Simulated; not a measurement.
# Photoemission of NH bridging a bond of graphene in every 14 sites, part 5 of 5

Aim: core-level components, unfolded bands and work function of NH bridging a bond of graphene in every 14 sites.

DFT, PBE, plane-wave PAW, default files, scalar-relativistic.

So far, gap on the k-mesh (eV): step 3 (relaxing the atoms) 0.174; step 4 (bands, DOS and potential) 0.0728. Also work function, upper face (eV): step 2 (the plain sheet) 4.25.

In doubt: the core-hole state may not be the lowest, which bears on core levels.

### Step 5. Core levels by total-energy differences

XPS shifts tell sites apart. Each chosen atom gets a core hole in a self-consistent pass of its own.

File input.yaml:

```yaml
crystal:
  lattice:
    - [6.1675, 2.1364846711, 0.0]
    - [-4.934, 4.2729693423, 0.0]
    - [0.0, 0.0, 16.378092539]
  atoms:
    - { symbol: H, position: [0.0685724865, 0.045400167, 0.5499737513], spin: 0.3 }
    - { symbol: N_h, position: [0.2329180268, 0.1550561121, 0.525397578], spin: 0.3 }
    - { symbol: C, position: [0.1028558041, 0.6243224682, 0.4251328261] }
    - { symbol: C, position: [0.9568358036, 0.1963366329, 0.4278923679], spin: 0.3 }
    - { symbol: C_h, position: [0.1982070658, 0.2500913139, 0.4465878034], spin: 0.3 }
    - { symbol: C, position: [0.3438224821, 0.6733611795, 0.4249417317], spin: 0.3 }
    - { symbol: C, position: [0.8188172997, 0.766426813, 0.4263155384] }
    - { symbol: C, position: [0.2487014094, 0.0477160895, 0.4464711049], spin: 0.3 }
    - { symbol: C_h, position: [0.5350297196, 0.9130519928, 0.4228068535] }
    - { symbol: C, position: [0.6274287525, 0.5310461771, 0.4265539069], spin: 0.3 }
    - { symbol: C_h, position: [0.0536050538, 0.8085779142, 0.4292535973], spin: 0.3 }
    - { symbol: C, position: [0.6738127806, 0.3375256427, 0.4250946895] }
    - { symbol: C, position: [0.9117049423, 0.38485884, 0.423095997], spin: 0.3 }
    - { symbol: C, position: [0.49036908, 0.1013352249, 0.4277858941], spin: 0.3 }
    - { symbol: C_h, position: [0.3933530424, 0.4897312199, 0.4291740833], spin: 0.3 }
    - { symbol: C, position: [0.7727123527, 0.9599562173, 0.4247471377], spin: 0.3 }
magnetization:
  spin_polarized: true
kpoints:
  mp_grid: { grid: [12, 12, 1] }
scf:
  occupations: { method: fermi_dirac, width: 0.03 }
  n_extra_bands: 13
hamiltonian:
  xc: pbe
  pseudopotentials: { kind: paw }
output:
  forces: true
  write_potential: true
  volumetric_format: []
  core_levels: { shells: { C_h: "1s", N_h: "1s" }, counted_from: conduction_bottom }
efield:
  axis: 3
  dipole_correction: true
```

Started as:

```console
> dft run input.yaml --threads 8 --pin off --max-ram 12288MiB --backend cpu --events-out ev --progress --plain --runs-dir out
```

Numbers of over 12 decimals in the logs are rounded to 6 here.

Log:

```text
[...]
Crystal: 16 atoms, lattice volume = 604.269 Å³
Basis set: ecut = 420 eV, 11731 PW (Γ), exchange–correlation on 90×90×240 points (8 copies of the dense FFT grid, shifted against one another)
Bands: 44, of which v1, the nominal top of the filled ones, is band 31 counted from 1 (30 counted from 0)
Symmetry: 1 space group operations
k-points: 74 of 144 (time reversal used)
[...]
Starting moments: Σ|m| = 3.6 μB on 12 of 16 sites
[...]
SCF iter   1: F=—  HF=-3918.485218 eV  |F-HF|=—  |Δ(HF+E_count)|=         —  Δρ=3.64e-2 (↑2.80e-2 ↓3.64e-2)  dr2=2.12e1  dr2_m=4.94e-1  M=0.045 μB ∫|m|=0.382 μB  β_m=0.30  ethr=3.10e-3  p=0.000 e·Å  D=7.54e-8 V/Å  ΔV_dip=-0.00 eV  dr2_dipole=2.33e-3  V_vac-E_F(+/−)=8.31/8.31 eV  ⟨swp⟩=15.2  Hψ=48218  notcnv=0  defer=87
[...]
SCF iter  19: F=-3910.600821 eV  HF=-3910.600821 eV  |F-HF|=2.55e-11  |Δ(HF+E_count)|=  1.11e-10  Δρ=7.95e-8 (↑7.41e-8 ↓7.95e-8)  dr2=4.05e-12  dr2_m=3.16e-11  M=-0.000 μB ∫|m|=0.000 μB  ethr=1.00e-12  p=-0.026 e·Å  D=-7.81e-3 V/Å  ΔV_dip=0.13 eV  dr2_dipole=9.13e-16  V_vac-E_F(+/−)=4.43/4.30 eV  ⟨swp⟩=4.1  Hψ=30463  notcnv=0
SCF 1 converged in 19 iterations: F = -3910.600821 eV  dr2 = 4.05e-12
[...]
── core hole 1/5: 1s of N_h 1 ──
── 1s of N_h 1: 397.806 eV over the cell without the hole, in 11 iterations ──
── core hole 2/5: 1s of C_h 4 ──
── 1s of C_h 4: 285.096 eV over the cell without the hole, in 12 iterations ──
── core hole 3/5: 1s of C_h 8 ──
── 1s of C_h 8: 283.773 eV over the cell without the hole, in 13 iterations ──
── core hole 4/5: 1s of C_h 10 ──
── 1s of C_h 10: 283.427 eV over the cell without the hole, in 12 iterations ──
── core hole 5/5: 1s of C_h 14 ──
── 1s of C_h 14: 283.346 eV over the cell without the hole, in 12 iterations ──
SCF converged after 19 iterations
Magnetization: -0.0000 μB (31.0000 up, 31.0000 down)
Absolute magnetization: 0.0000 μB (∫|ρ↑−ρ↓|, with the PAW one-centre terms)
[...]
Per-site moments (μB) at R_I (Å): [(7.421587100453422e-8, 0.424133), (-2.6274507772588905e-7, 0.424133), (-1.5750544759393308e-7, 0.574674), (4.761749602947795e-7, 0.578903), (1.266102856802665e-7, 0.604299), (5.620533910481242e-7, 0.573562), (-9.278558566202701e-8, 0.583608), (1.077487573746575e-7, 0.604813), (1.5394568664384027e-7, 0.577522), (1.4400688133888387e-7, 0.582899), (-1.4071713071985344e-7, 0.574674), (3.241303044978696e-7, 0.578434), (-1.82208275088007e-7, 0.578903), (-7.543965265122821e-7, 0.577522), (-5.711633527794151e-7, 0.573562), (-1.5660172915937913e-7, 0.579440)]
Free energy (F): -3910.600821 eV
[...]
Internal energy: -3910.599746 eV  (E = F + TS)
E sigma→0 (E₀):  -3910.600284 eV
Entropy (-TS):   -0.001076 eV (-0.067 meV/atom)
Fermi energy:    -1.856107 eV
Dipole field:    D = -0.007805 V/Å  (p = -0.026064 e·Å, saw-weighted, corrected)
Work function:   Φ+ = 4.4316 eV   Φ− = 4.3038 eV
[...]
--- Forces (eV/Å), atoms counted from 1 ---
  atom   1  H      -0.00018091     0.00382707    -0.00079471
  atom   2  N_h    -0.00102798    -0.00264849     0.00207200
  atom   3  C      -0.00177740     0.01345599     0.00576141
  atom   4  C      -0.00778356    -0.00962701     0.00123487
  atom   5  C_h     0.02246884    -0.01283581    -0.00511849
  atom   6  C       0.00096482    -0.01185480     0.00448720
  atom   7  C       0.00788763    -0.01646705    -0.00395601
  atom   8  C      -0.01500513     0.01876789    -0.01033859
  atom   9  C_h     0.00587094     0.01008827     0.00157056
  atom  10  C      -0.00702696     0.01626971    -0.00362754
  atom  11  C_h     0.00775993    -0.01434167     0.00250554
  atom  12  C       0.01342813    -0.00434819     0.00039026
  atom  13  C      -0.00534313    -0.01342985     0.00200414
  atom  14  C       0.00137618     0.00692877     0.00272077
  atom  15  C_h    -0.00740153     0.01324489     0.00404299
  atom  16  C      -0.01420953     0.00297125    -0.00295299
  max |Σ_I F_I| component: 1.41e-6 eV/Å
--- Band table (eV; the first three rows and the last of 148) ---
  k-point 0 ↑: bands = [... 27 lower, -5.0304, -4.7018, -4.2229, -3.6606, -0.0734, 1.5015, 2.0338, 2.0588, ... 9 higher]
  k-point 1 ↑: bands = [... 27 lower, -5.1021, -4.7303, -4.2254, -3.6029, -0.0997, 1.4653, 1.5385, 1.9373, ... 9 higher]
  k-point 2 ↑: bands = [... 27 lower, -5.1158, -4.6247, -4.2080, -3.4778, -0.1798, 0.8670, 1.6106, 1.7021, ... 9 higher]
  k-point 73 ↓: bands = [... 27 lower, -4.9731, -4.1864, -3.4850, -1.9474, -1.7724, -0.2834, 0.8042, 2.4640, ... 9 higher]
--- Core levels from the conduction bottom, as differences alone (as output.core_levels.counted_from types it; a hole's nearest image at 6.5 Å) ---
  atom         alike  shell      binding/eV   shift/eV difference/eV images/eV   SCF
  N_h 1            1     1s               –     +0.000       397.806         –    11
  C_h 4            1     1s               –     +0.000       285.096         –    12
  C_h 8            1     1s               –     -1.323       283.773         –    13
  C_h 10           1     1s               –     -1.669       283.427         –    12
  C_h 14           1     1s               –     -1.750       283.346         –    12
  the dataset of N_h with a 1s hole: scattering error 0.002 eV (0.002 eV in the local channel); free atom: scalar-relativistic, large and small components
  the dataset of C_h with a 1s hole: scattering error 0.003 eV (0.001 eV in the local channel); free atom: scalar-relativistic, large and small components
  N_h 1 1s: seeded_moment_not_kept, stability_check_not_made
  C_h 4 1s: seeded_moment_not_kept, stability_check_not_made
  C_h 8 1s: seeded_moment_not_kept, stability_check_not_made
  C_h 10 1s: seeded_moment_not_kept, stability_check_not_made
  C_h 14 1s: seeded_moment_not_kept, stability_check_not_made
```

Elapsed: 20 min, on 8 threads of Arm Neoverse N1, shared host; peak memory 3.6 GiB.

Each level is the free energy with the hole less that without it. The electron stays in the lowest empty state, so these are excitation energies, not binding energies. The hole's nearest image is 6.5 Å away.

```
atom         region  shell  level (eV)  shift (eV)  potential at nucleus, shift (V)  j lines (eV)                                            doubts
  N2  1.0 Å from H1     1s      397.81           -                            +0.00             -  seeded moment not kept, stability check not made
  C5  2.1 Å from H1     1s      285.10       +1.75                            +1.20             -  seeded moment not kept, stability check not made
  C9  3.8 Å from H1     1s      283.77       +0.43                            +0.04             -  seeded moment not kept, stability check not made
 C11  2.5 Å from H1     1s      283.43       +0.08                            +0.08             -  seeded moment not kept, stability check not made
 C15  3.3 Å from H1     1s      283.35       +0.00                            +0.00             -  seeded moment not kept, stability check not made
```

Shifts count from the last listed atom of each element. With the electron kept in the cell, its attraction to the hole differs by site and enters these shifts. A higher potential at the nucleus binds core electrons more tightly, so that column is a rough initial-state shift.

The C 1s lines of the listed atoms alone (other atoms of the cell aren't counted), as Gaussians 0.3 eV wide, no depth weighting. Intensity against C 1s level; read off at these points:

```
C 1s level (eV)  intensity (%)
         282.80        0.00566
         283.00           1.51
         283.20           37.9
         283.40           99.7
         283.60           48.9
         283.80           51.9
         284.00           10.8
         284.20          0.196
         284.40         3.3e-4
         284.60         0.0278
         284.80           3.56
         285.00           39.4
         285.11           52.0
         285.20           37.5
         285.40           3.07
         285.60         0.0215
         285.80              0
```

No moment survives the cycle: this start ends non-magnetic.

### Step 6. Another try

In this try the input is made faulty on purpose, to show what that does.

This step: DFT, PBE, plane-wave PAW, default files, scalar-relativistic; changed: kpoints.mp_grid.grid = [0, 12, 1], scf.max_iter = 60.

File input.yaml:

```yaml
crystal:
  lattice:
    - [6.1675, 2.1364846711, 0.0]
    - [-4.934, 4.2729693423, 0.0]
    - [0.0, 0.0, 16.378092539]
  atoms:
    - { symbol: H, position: [0.0685724865, 0.045400167, 0.5499737513], spin: 0.3 }
    - { symbol: "N", position: [0.2329180268, 0.1550561121, 0.525397578], spin: 0.3 }
    - { symbol: C, position: [0.1028558041, 0.6243224682, 0.4251328261] }
    - { symbol: C, position: [0.9568358036, 0.1963366329, 0.4278923679], spin: 0.3 }
    - { symbol: C, position: [0.1982070658, 0.2500913139, 0.4465878034], spin: 0.3 }
    - { symbol: C, position: [0.3438224821, 0.6733611795, 0.4249417317], spin: 0.3 }
    - { symbol: C, position: [0.8188172997, 0.766426813, 0.4263155384] }
    - { symbol: C, position: [0.2487014094, 0.0477160895, 0.4464711049], spin: 0.3 }
    - { symbol: C, position: [0.5350297196, 0.9130519928, 0.4228068535] }
    - { symbol: C, position: [0.6274287525, 0.5310461771, 0.4265539069], spin: 0.3 }
    - { symbol: C, position: [0.0536050538, 0.8085779142, 0.4292535973], spin: 0.3 }
    - { symbol: C, position: [0.6738127806, 0.3375256427, 0.4250946895] }
    - { symbol: C, position: [0.9117049423, 0.38485884, 0.423095997], spin: 0.3 }
    - { symbol: C, position: [0.49036908, 0.1013352249, 0.4277858941], spin: 0.3 }
    - { symbol: C, position: [0.3933530424, 0.4897312199, 0.4291740833], spin: 0.3 }
    - { symbol: C, position: [0.7727123527, 0.9599562173, 0.4247471377], spin: 0.3 }
magnetization:
  spin_polarized: true
kpoints:
  mp_grid: { grid: [0, 12, 1] }
scf:
  occupations: { method: fermi_dirac, width: 0.03 }
  n_extra_bands: 13
  max_iter: 60
hamiltonian:
  xc: pbe
  pseudopotentials: { kind: paw }
output:
  forces: true
  write_potential: true
  volumetric_format: []
  dos:
    projected: true
    de: 0.05
    e_range: [-30, 12]
    method: { smearing: { sigma: 0.15, scheme: gaussian } }
efield:
  axis: 3
  dipole_correction: true
```

Log:

```text
Error: invalid value for `kpoints.mp_grid.grid`: each dimension must be in 1..=255
```

Run time: 0.06 s. Hardware: 8 threads; peak memory 0.086 GiB.

The input was rejected at the start.

The program's message: “Error: invalid value for `kpoints.mp_grid.grid`: each dimension must be in 1..=255”

The change that led to it: kpoints.mp_grid.grid = [0, 12, 1].

### Step 7. Results

| Quantity | Value |
| --- | --- |
| ionisation potential | 4.47 eV (upper face; lower face 4.34 eV) |
| electron affinity (Kohn–Sham) | 4.39 eV (slab's lowest empty level against the upper vacuum) |
| C core shifts among the listed atoms, from the last listed one | +0.00 to +1.75 eV |

The valence top of NH bridging a bond of graphene in every 14 sites lies 4.47 eV (upper face; lower face 4.34 eV) below the vacuum and the lowest empty level 4.39 eV below the vacuum of the upper face. Core shifts: C +0.00 to +1.75 eV. Among the sites run, the most bound C 1s level is that of C5 (2.1 Å from H1), bonded to 3 C and 1 N; the least bound, 1.75 eV shallower, that of C15 (3.3 Å from H1), bonded to 3 C. These are excitation energies with the electron kept in the cell, so its attraction to the hole, which differs by site, enters the order. At 21.2 eV the valence spectrum has its highest listed peaks within 10.2 eV at 2.3 eV (C 2p), 3.9 eV (C 2p), 4.7 eV (C 2p) and 6.1 eV (C 2p). At 1486.7 eV the valence spectrum has its highest listed peaks within 22.4 eV at 2.3 eV (N 2s), 14.1 eV (C 2s), 15.9 eV (C 2s), 16.9 eV (C 2s) and 20.8 eV (C 2s). The shell named is the one with most of the intensity, cross sections included, not always the one with most states there. The affinity uses the Kohn–Sham gap, which is too small, so the true affinity is lower and the true ionisation potential usually higher.

[Logs are printed without paths, hosts, clocks, repeated set-up lines and the standing remarks that a program may print on its own settings, such as how far it seeks lower states.]

[Hosts, paths, dates, database ids (printed as entryN), source tags and the programs' standing remarks are cut or masked in the printed files.]

[Maps of the electrostatic potential energy from the program leave out the sawtooth potential of an applied field or a dipole correction, so their vacuum need not be flat; work functions include it.]
